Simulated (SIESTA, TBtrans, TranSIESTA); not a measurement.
# 1 layer of MgO(001) between V(100) leads: electron transport, first of a series

How does the conductance change along a series of junctions, the first being 1 layer of MgO(001) between V(100) leads? The current runs along the third cell vector; the first and last atoms are layers of the leads.

Program: SIESTA 5.4.2, TranSIESTA 5.4.2 and TBtrans 5.4.2. Level of theory: PBE, numerical atomic orbitals (SZP), PseudoDojo norm-conserving files converted to PSML; Green functions with half-infinite leads, in the first sound run; inputs show where later runs differ. Results are calculated unless marked as measured.

## 1. The starting structure

The cell holds 19 atoms: 17 V, 1 O and 1 Mg. Cell: a = 2.990 Å, b = 2.990 Å, c = 28.220 Å, α = 90.0°, β = 90.0°, γ = 90.0°. Regions: left electrode layer, 6 atoms (6 V); scattering region, 7 atoms (5 V, 1 O and 1 Mg); right electrode layer, 6 atoms (6 V). The structure's axis is c.

Structure file:

```xyz
19
Lattice="2.9900 0.0000 0.0000 0.0000 2.9900 0.0000 0.0000 0.0000 28.2200" Properties=species:S:1:pos:R:3 pbc="T T T"
V     0.0000    0.0000    0.7475
V     1.4950    1.4950    2.2425
V     0.0000    0.0000    3.7375
V     1.4950    1.4950    5.2325
V     0.0000    0.0000    6.7275
V     1.4950    1.4950    8.2225
V     0.0000    0.0000    9.7175
V     1.4950    1.4950   11.2125
O     1.4950    1.4950   13.3625
Mg    0.0000    0.0000   13.3625
V     1.4950    1.4950   15.5125
V     0.0000    0.0000   17.0075
V     1.4950    1.4950   18.5025
V     0.0000    0.0000   19.9975
V     1.4950    1.4950   21.4925
V     0.0000    0.0000   22.9875
V     1.4950    1.4950   24.4825
V     0.0000    0.0000   25.9775
V     1.4950    1.4950   27.4725
```

## 2. Bulk run of the lead

The half-infinite leads enter through self-energies, which come from the Hamiltonian of one bulk principal layer. This run also gives the lead's Fermi level, to which the junction is matched.

File ELEC.fdf:

```
SystemLabel ELEC
NumberOfAtoms 6
NumberOfSpecies 3
%block ChemicalSpeciesLabel
  1 23 V
  2 8 O
  3 12 Mg
%endblock ChemicalSpeciesLabel
LatticeConstant 1.0 Ang
%block LatticeVectors
  2.990000 0.000000 0.000000
  0.000000 2.990000 0.000000
  0.000000 0.000000 8.970000
%endblock LatticeVectors
AtomicCoordinatesFormat Ang
%block AtomicCoordinatesAndAtomicSpecies
  0.000000 0.000000 0.747500 1
  1.495000 1.495000 2.242500 1
  0.000000 0.000000 3.737500 1
  1.495000 1.495000 5.232500 1
  0.000000 0.000000 6.727500 1
  1.495000 1.495000 8.222500 1
%endblock AtomicCoordinatesAndAtomicSpecies
XC.Functional GGA
XC.Authors PBE
PAO.BasisSize SZP
PAO.EnergyShift 0.01 Ry
PAO.SplitNorm 0.15
Mesh.Cutoff 300 Ry
ElectronicTemperature 300 K
Spin non-polarized
MaxSCFIterations 200
SCF.MustConverge true
SCF.DM.Tolerance 0.0001
SCF.H.Tolerance 0.001 eV
SCF.Mixer.Method Pulay
SCF.Mixer.Weight 0.05
SCF.Mixer.History 10
WriteMullikenPop 1
%block kgrid.MonkhorstPack
  10 0 0 0.0
  0 10 0 0.0
  0 0 12 0.0
%endblock kgrid.MonkhorstPack
Diag.ParallelOverK true
TS.HS.Save true
TS.DE.Save true
```

Started as:

```
$ OMP_NUM_THREADS=1 mpirun -n 4 siesta ELEC.fdf > s0.lead.out
```

The program printed:

```text
[set-up: chosen lines alone; mixer, timer, moment and ruler lines and repeats of a warning are left out throughout]
                           *  WELCOME TO SIESTA  *
reinit: Reading from file ELEC.fdf
reinit: System Label: ELEC
Semicore shell(s) with  8 electrons included in the valence for V
Semicore shell(s) with  8 electrons included in the valence for Mg
%block PAO.Basis                 # Define Basis set
# WARNING: This information might be incomplete!
V                     5                    # Species label, number of l-shells
 n=3   0   1                         # n, l, Nzeta
   2.705
   1.000
 n=4   0   1                         # n, l, Nzeta
   7.341
   1.000
 n=3   1   1                         # n, l, Nzeta
   3.021
   1.000
 n=4   1   1                         # n, l, Nzeta
   7.341
   1.000
 n=3   2   1                         # n, l, Nzeta
   4.839
   1.000
O                     2                    # Species label, number of l-shells
 n=2   0   1                         # n, l, Nzeta
   3.532
   1.000
 n=2   1   1 P   1                   # n, l, Nzeta, Polarization, NzetaPol
   4.300
   1.000
Mg                    4                    # Species label, number of l-shells
 n=2   0   1                         # n, l, Nzeta
   2.332
   1.000
 n=3   0   1                         # n, l, Nzeta
   7.124
   1.000
 n=2   1   1                         # n, l, Nzeta
   2.593
   1.000
 n=3   1   1                         # n, l, Nzeta
   7.124
   1.000
%endblock PAO.Basis
siesta: System type = bulk
initatomlists: Number of atoms, orbitals, and projectors:      6    78   108
redata: Spin configuration                          = none
redata: Mesh Cutoff                                 =   300.0000 Ry
redata: Max. number of SCF Iter                     =      200
Total number of electrons:    78.000000
siesta: k-grid: Number of k-points = 660
Attempting to read DM from file... Failed...
InitMesh: MESH = 32 x 32 x 96 = 98304
InitMesh: Mesh cutoff (required, used) =   300.000   316.563 Ry
[...]
iscf     Eharris(eV)        E_KS(eV)     FreeEng(eV)     dDmax    Ef(eV) dHmax(eV)
   scf:    1   -11976.839322   -12040.107791   -12040.126189  1.617285 -5.054108  5.250453
   scf:    2   -12041.623974   -12040.876010   -12040.894788  0.026932 -5.180349  4.730755
   scf:    3   -12045.781270   -12044.142402   -12044.165636  0.208226 -6.339430  0.031651
   scf:    4   -12044.142411   -12044.142415   -12044.165684  0.000786 -6.343298  0.014822
   scf:    5   -12044.144626   -12044.143561   -12044.166547  0.005035 -6.339863  0.004792
   scf:    6   -12044.143539   -12044.143550   -12044.166549  0.000146 -6.340850  0.001151
   scf:    7   -12044.143585   -12044.143568   -12044.166549  0.000143 -6.340862  0.002799
   scf:    8   -12044.143569   -12044.143568   -12044.166549  0.000006 -6.340898  0.002749
mix: Pulay -- inversion failed, > SVD [rank/size] 3 / 7
   scf:    9   -12044.143551   -12044.143560   -12044.166550  0.000106 -6.341614  0.000216
   scf:   10   -12044.143561   -12044.143560   -12044.166550  0.000003 -6.341608  0.000208
SCF Convergence by DM+H criterion
max |DM_out - DM_in|         :     0.0000032048
max |H_out - H_in|      (eV) :     0.0002083846
SCF cycle converged after 10 iterations
[...]
siesta: E_KS(eV) =           -12044.1436
[...]
Max    0.000000    constrained
[...]
siesta: Final energy (eV):
siesta:  Band Struct. =   -2645.168817
siesta:       Kinetic =    5033.425870
siesta:       Hartree =    2370.260297
siesta:         Edftu =       0.000000
siesta:       Eso     =       0.000000
siesta:    Ext. field =       0.000000
siesta:         Exch. =   -1759.069488
siesta:         Corr. =    -115.979743
siesta:     Bulk bias =       0.000000
siesta:   Exch.-corr. =   -1875.049231
siesta:  Ion-electron =  -10524.860637
siesta:       Ion-ion =   -7047.919859
siesta:       Ekinion =       0.000000
siesta: D3 dispersion =       0.000000
siesta:         Total =  -12044.143560
siesta:         Fermi =      -6.341608
[...]
WARNING: BASIS_ENTHALPY and BASIS_HARRIS_ENTHALPY files are deprecated. They will be removed in future releases.
[...]
Mulliken Atomic Populations:
Atom #   charge [q] valence [e]  Species
     1    -0.000000   13.000000  V
     2    -0.000000   13.000000  V
     3    -0.000000   13.000000  V
     4     0.000000   13.000000  V
     5     0.000000   13.000000  V
     6     0.000000   13.000000  V
--------------------
 Total     0.000000
[...]
Job completed
Job completed
```

Elapsed: 17 s, on 4 MPI ranks of Arm Neoverse V1, shared host; peak memory 0.72 GiB.

Numbers from this step:

- free energy: -12044.1665 eV
- Fermi energy: -6.342 eV
- orbitals: 78
- largest coupling past the next principal layer: 0 eV

SIESTA lists orbital radii in bohr. The longest on the lead's atoms, 7.34 bohr, is 3.88 Å, so two such orbitals overlap up to 7.77 Å; the nearest atoms of layers two apart are 10.68 Å apart. The projectors of the pseudopotentials let the Hamiltonian reach a little farther than the overlap.

The open system couples each principal layer to its neighbours alone. The stored Hamiltonian has no element past the next layer.

(Continued in part 2 of 5.)

[Logs are printed without paths, hosts, clocks, repeated set-up lines and the standing remarks that a program may print on its own settings, such as how far it seeks lower states.]

[Hosts, paths, dates, database ids (printed as entryN), source tags and the programs' standing remarks are cut or masked in the printed files.]

[The hand estimate by Mott's formula is printed only where it lies within 25 % of the full integral.]
